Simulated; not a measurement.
# Screened interactions in TaO2 (1T sheet), part 2 of 2

How strongly is the local Coulomb interaction screened in TaO2 (1T sheet)?

Non-magnetic PBE, then constrained RPA, plane waves, PAW.

So far. Step 3 (Constrained RPA: Ta t2g, bands v1 to c2, 6×6×1 mesh …): On the Ta t2g shell, screening brings the on-site interaction from 11.1 eV down to U = 4.34 eV.

### Step 4. Constrained RPA: Ta t2g + anion p, bands v7 to c2, 6×6×1 mesh, medium accuracy

Level of this step: constrained RPA on PBE, plane waves, PAW.

Input file input.yaml:

```yaml
crystal:
  lattice:
    - [0.0, 2.14945937, 2.14945937]
    - [2.14945937, -2.14945937, 0.0]
    - [16.6235821, 16.6235821, -16.6235821]
  atoms:
    - { symbol: Ta, position: [0.0, 0.0, 0.3211981356] }
    - { symbol: O, position: [0.3333333333, 0.6666666667, 0.3602235766] }
    - { symbol: O, position: [0.6666666667, 0.3333333333, 0.2821726945] }
  periodic: [true, true, false]
kpoints:
  mp_grid: { grid: [12, 12, 1] }
hamiltonian:
  xc: pbe
scf:
  occupations: { method: gaussian, width: 0.08 }
  n_extra_bands: 19
  max_iter: 150
  lower_state_search: "off"
output:
  crpa:
    kmesh: [6, 6, 1]
    target_bands: [v7, c2]
    projections:
      - { species: Ta, l: d, shell: 5, orbitals: [dxz, dyz, dxy] }
      - { species: O, l: p, shell: 2 }
  local_orbitals:
    kmesh: [12, 12, 1]
    orbitals:
      - { species: Ta, l: d, shell: 5, orbitals: [dxz, dyz, dxy] }
      - { species: O, l: p, shell: 2 }
    window: { bands: [v7, c2] }
    seedname: lo
```

Run with:

```bash
> dft run input.yaml --threads 4 --pin off --max-ram 14745MiB --backend cpu --events-out ev --progress --plain --runs-dir out
```

Numbers of over 12 decimals in the logs are rounded to 6 here.

What it wrote:

```text
[...]
Crystal: 3 atoms, lattice volume = 230.412 Å³
Basis set: ecut = 420 eV, 4465 PW (Γ)
Bands: 32, of which v1, the nominal top of the filled ones, is band 13 counted from 1 (12 counted from 0)
Symmetry: 12 space group operations
[...]
k-points: 19 of 144
[...]
SCF iter   1: F=—  HF=-11069.083233 eV  |F-HF|=—  |Δ(HF+E_count)|=         —  Δρ=2.90e-3  dr2=1.42e-2  ethr=1.77e-3  ⟨swp⟩=11.6  Hψ=4651  notcnv=0  defer=141
[...]
SCF iter   6: F=-11069.083852 eV  HF=-11069.083851 eV  |F-HF|=2.07e-7  |Δ(HF+E_count)|=   2.76e-6  Δρ=5.87e-6  dr2=7.31e-8  ethr=4.00e-10  ⟨swp⟩=22.3  Hψ=6971  notcnv=0
SCF 1 converged in 6 iterations: F = -11069.083852 eV  dr2 = 7.31e-8
[...]
cRPA screening: q 1/36
cRPA screening: q 2/36
cRPA screening: q 6/36 (q-point 3)
cRPA screening: q 10/36 (q-point 4)
cRPA screening: q 12/36 (q-point 8)
cRPA screening: q 14/36 (q-point 9)
cRPA screening: q 18/36 (q-point 10)
cRPA screening: q 22/36 (q-point 11)
cRPA screening: q 26/36 (q-point 12)
cRPA screening: q 28/36 (q-point 15)
cRPA screening: q 30/36 (q-point 16)
cRPA screening: q 34/36 (q-point 17)
cRPA screening: q 36/36 (q-point 22)
SCF converged after 6 iterations
Free energy (F): -11069.083852 eV
[...]
Internal energy: -11069.074752 eV  (E = F + TS)
E sigma→0 (E₀):  -11069.079302 eV
Entropy (-TS):   -0.009100 eV (-3.033 meV/atom)
Fermi energy:    -5.077621 eV
[...]
--- Band table (eV; the first three rows and the last of 19) ---
  k-point 0: bands = [... 9 lower, -9.6400, -9.1452, -9.1452, -4.9365, -4.9365, -3.4612, -2.3389, -0.4676, ... 15 higher]
  k-point 1: bands = [... 9 lower, -9.5643, -9.4553, -9.2784, -4.9778, -4.7389, -3.4401, -2.0376, -0.6608, ... 15 higher]
  k-point 2: bands = [... 9 lower, -10.3936, -9.5658, -9.2102, -5.1275, -4.2488, -3.3817, -1.4194, -0.7691, ... 15 higher]
  k-point 18: bands = [... 9 lower, -10.5025, -10.5025, -9.8775, -4.1353, -3.6264, -3.6264, 0.6080, 0.6080, ... 15 higher]
  the weakly bound empty levels are not read free of the cell's end (no_gap_told)
[...]
χ-basis size per q: N_G = 793..846
[...]
Each shell's averages of U are screened by what lies outside the whole window alone: parameters of one model of all the shells.
    Site 0, 5D, 3 of 5 d orbitals (Wannier functions 1, 2, 3; wannier90's mr 2, 3, 5):
      screened: U = 6.6603 eV, U' = 5.8022 eV, J = 0.4367 eV
      screened, to within: U = 2.0e-2 eV, U' = 2.0e-2 eV, J = 7.6e-4 eV
      bare: V = 12.9724 eV, V' = 11.8723 eV, J = 0.5718 eV
    Site 1, 2P, 3 of 3 p orbitals (Wannier functions 4, 5, 6; wannier90's mr 1, 2, 3):
      screened: U = 8.5572 eV, U' = 7.0943 eV, J = 0.7016 eV
      screened, to within: U = 4.0e-2 eV, U' = 4.0e-2 eV, J = 1.2e-3 eV
      bare: V = 18.6846 eV, V' = 16.7868 eV, J = 0.9214 eV
    Site 2, 2P, 3 of 3 p orbitals (Wannier functions 7, 8, 9; wannier90's mr 1, 2, 3):
      screened: U = 8.5572 eV, U' = 7.0943 eV, J = 0.7016 eV
      screened, to within: U = 4.0e-2 eV, U' = 4.0e-2 eV, J = 1.2e-3 eV
      bare: V = 18.6846 eV, V' = 16.7868 eV, J = 0.9214 eV
[...]
```

Elapsed: 3.4 min, on 4 threads of Arm Neoverse V1, shared host; peak memory 1.5 GiB.

Numbers from this step:

```
U                                                 : 6.660 eV
U prime (inter-orbital)                           : 5.802 eV
J                                                 : 0.4367 eV
bare V                                            : 12.97 eV
bare J                                            : 0.5718 eV
stated bound on U                                 : 0.01908 eV
U over bare V                                     : 0.5134
electrons in the window                           : 13.00
head of the constrained inverse dielectric matrix : 0.8235
least eigenvalue of the projection's overlap      : 0.6472
target functions                                  : 9
bands in the sums                                 : 30
r.m.s. miss of the model bands                    : 1.51e-4 eV
width of the target bands                         : 11.36 eV
weight of the projected orbitals in the window    : 0.9568
```

On the Ta t2g shell, screening brings the on-site interaction from 13.0 eV down to U = 6.66 eV.

Kanamori averages over each shell's functions. Crpa shells, by row:

```csv
site,element,shell,orbitals,U (eV),U' (eV),J (eV),bare V (eV),bare V' (eV),bare J (eV),bound on U (eV)
1,Ta,5D,3,6.66,5.802,0.4367,12.97,11.87,0.5718,0.01908
2,O,2P,3,8.557,7.094,0.7016,18.68,16.79,0.9214,0.0399
3,O,2P,3,8.557,7.094,0.7016,18.68,16.79,0.9214,0.0399
```

Density-density elements U_iijj, eV. U matrix, by row:

```csv
orbital,Ta1 dxz,Ta1 dyz,Ta1 dxy,O2 pz,O2 px,O2 py,O3 pz,O3 px,O3 py
Ta1 dxz,6.66,5.802,5.802,3.706,4.174,3.643,4.174,3.706,3.643
Ta1 dyz,5.802,6.66,5.802,3.377,3.75,3.377,4.174,3.643,3.706
Ta1 dxy,5.802,5.802,6.66,3.643,4.174,3.706,3.75,3.377,3.377
O2 pz,3.706,3.377,3.643,8.557,7.094,7.094,3.132,3.188,3.002
O2 px,4.174,3.75,4.174,7.094,8.557,7.094,3.188,3.132,3.002
O2 py,3.643,3.377,3.706,7.094,7.094,8.557,3.002,3.002,2.877
O3 pz,4.174,4.174,3.75,3.132,3.188,3.002,8.557,7.094,7.094
O3 px,3.706,3.643,3.377,3.188,3.132,3.002,7.094,8.557,7.094
O3 py,3.643,3.706,3.377,3.002,3.002,2.877,7.094,7.094,8.557
```

Exchange elements U_ijji, eV. J matrix, by row:

```csv
orbital,Ta1 dxz,Ta1 dyz,Ta1 dxy,O2 pz,O2 px,O2 py,O3 pz,O3 px,O3 py
Ta1 dxz,-,0.437,0.437,0.053,0.114,0.011,0.114,0.053,0.011
Ta1 dyz,0.437,-,0.437,0.006,0.027,0.006,0.114,0.011,0.053
Ta1 dxy,0.437,0.437,-,0.011,0.114,0.053,0.027,0.006,0.006
O2 pz,0.053,0.006,0.011,-,0.702,0.702,0.003,0.006,0.001
O2 px,0.114,0.027,0.114,0.702,-,0.702,0.006,0.003,0.001
O2 py,0.011,0.006,0.053,0.702,0.702,-,0.001,0.001,0.001
O3 pz,0.114,0.114,0.027,0.003,0.006,0.001,-,0.702,0.702
O3 px,0.053,0.011,0.006,0.006,0.003,0.001,0.702,-,0.702
O3 py,0.011,0.053,0.006,0.001,0.001,0.001,0.702,0.702,-
```

Projected local orbitals of the target window. Electronic bands along the path, in eV, zero at the Fermi level; # counts the bands kept:

```csv
point,#3,#4,#5,#6,#7,#8,#9
Γ,-7.25,-4.56,-4.07,-4.07,0.14,0.14,1.62
halfway,-6.72,-6.04,-4.72,-4.04,-0.27,1.44,1.83
M,-5.95,-5.91,-4.63,-4.52,-0.72,2.47,2.73
halfway,-5.83,-5.56,-5.49,-4.59,-0.04,2.02,2.16
K,-6.81,-5.42,-5.42,-4.80,0.94,1.45,1.45
halfway,-6.76,-5.68,-5.36,-4.04,0.34,0.70,2.38
Γ,-7.25,-4.56,-4.07,-4.07,0.14,0.14,1.62
```

The same for Kohn-Sham, solved directly:

```csv
point,#3,#4,#5,#6,#7,#8,#9
Γ,-7.25,-4.56,-4.07,-4.07,0.14,0.14,1.62
M,-5.95,-5.91,-4.63,-4.52,-0.72,2.47,2.73
K,-6.81,-5.42,-5.42,-4.80,0.94,1.45,1.45
Γ,-7.25,-4.56,-4.07,-4.07,0.14,0.14,1.62
```

The first set of electronic bands as a text plot (rows in eV, shown from -8.0 to 1.5 only):

```
    1.3 |       ****                    *****
    0.9 |     **                        **********  *****
    0.5 |   **                       ***       *******   ****
    0.1 |*******                   **                 ***********
   -0.3 |       ******          ***
   -0.7 |             **********
   -1.1 |
   -1.5 |
   -1.9 |
   -2.3 |
   -2.7 |
   -3.1 |
   -3.5 |
   -3.9 |       ****                                *****
   -4.3 |*******    ****                       *****     ********
   -4.7 |*****  *******************************          ********
   -5.0 |     **                ***                   ***
   -5.4 |               **         ************************
   -5.8 |       **  ****  ***********        *****  **
   -6.2 |         **      **         *       *****
   -6.6 |         ****************    *******     ****
   -7.0 |   ********              ******************************
   -7.4 |*********                    ***  **********************
   -7.8 |*****    ****              **                     ******
         Γ                   M           K                      Γ
```

Onsite levels, by row:

```csv
orbital,level less Fermi level (eV)
Ta1 dxz,-0.4561
Ta1 dyz,-0.4561
Ta1 dxy,-0.4561
O2 pz,-5.213
O2 px,-5.213
O2 py,-5.213
O3 pz,-5.213
O3 px,-5.213
O3 py,-5.213
```

Largest distinct elements between sites. Hoppings, by row:

```csv
from,to,cell,distance (Å),t (eV)
O2 py,Ta1 dyz,1 1 0,2.084,1.507
Ta1 dyz,Ta1 dyz,-1 0 0,3.04,-0.9322
O3 py,O2 py,1 -1 0,4.168,0.8318
Ta1 dyz,Ta1 dxy,1 1 0,3.04,0.3599
Ta1 dxz,Ta1 dxz,-1 0 0,3.04,0.3075
O2 py,Ta1 dxy,0 1 0,2.084,-0.2413
O3 py,O2 py,-1 -1 0,4.168,-0.1832
O2 pz,O3 pz,0 1 0,2.851,0.1341
O3 py,Ta1 dxy,1 2 0,4.777,-0.1318
O2 pz,O3 px,0 0 0,2.851,0.1232
O2 pz,O3 py,-1 1 0,4.168,0.1131
Ta1 dxy,Ta1 dxy,0 -2 0,6.08,0.0852
```

### Step 5. The windows together

Times are wall times on 4 threads of Arm Neoverse V1, shared host, good to a factor of about two.

```csv
target,bands,functions,width (eV),bare V (eV),U (eV),U′ (eV),J (eV),U/V,time
Ta t2g,v1–c2,3,3.45,11.08,4.34,3.72,0.30,0.39,51 s
Ta t2g + anion p,v7–c2,9,11.36,12.97,6.66,5.80,0.44,0.51,3.4 min
```

### Step 6. Outcome

```json
{
 "Ta t2g": "U 4.34 eV, U′ 3.72 eV, J 0.30 eV, bare V 11.1 eV",
 "Ta t2g + anion p": "U 6.66 eV, U′ 5.80 eV, J 0.44 eV, bare V 13.0 eV",
 "method": "constrained RPA on non-magnetic PBE, 6×6×1 mesh, static; search for lower states off"
}
```

For Ta t2g, screening cuts the on-site interaction from 11.08 eV to 4.34 eV (39 %), while J goes only from 0.42 eV to 0.30 eV: the monopole is screened far more than the multipoles. U − 2J differs from U′ by +0.01 eV, so the Kanamori relation holds well. U is 1.3 times the width of the target bands. With the window Ta t2g + anion p U becomes 6.66 eV and the bare V 12.97 eV, so U/V goes from 0.39 to 0.51. The parent state is non-magnetic and the interaction static (zero frequency); U depends on the window and the orbitals, so it belongs to this model alone. The bands cross the Fermi level under this constraint, which need not be the crystal's state: magnetic order, correlation or a lattice distortion may open a gap. Spin-orbit coupling, which is strong for atoms this heavy, is left out. A window that holds the anion p bands defines a model with explicit ligands; its U belongs to that model and is not the U of DFT+U.

[Paths, hosts, dates, memory and timing lines, banners, echoed tables and standing remarks are left out of the program output.]

[Logs are printed without paths, hosts, clocks, repeated set-up lines and the standing remarks that a program may print on its own settings, such as how far it seeks lower states.]

[Runs of the session that timed out or met a known fault of the program may be left out.]

[Hosts, paths, dates, database ids (printed as entryN), source tags and the programs' standing remarks are cut or masked in the printed files.]
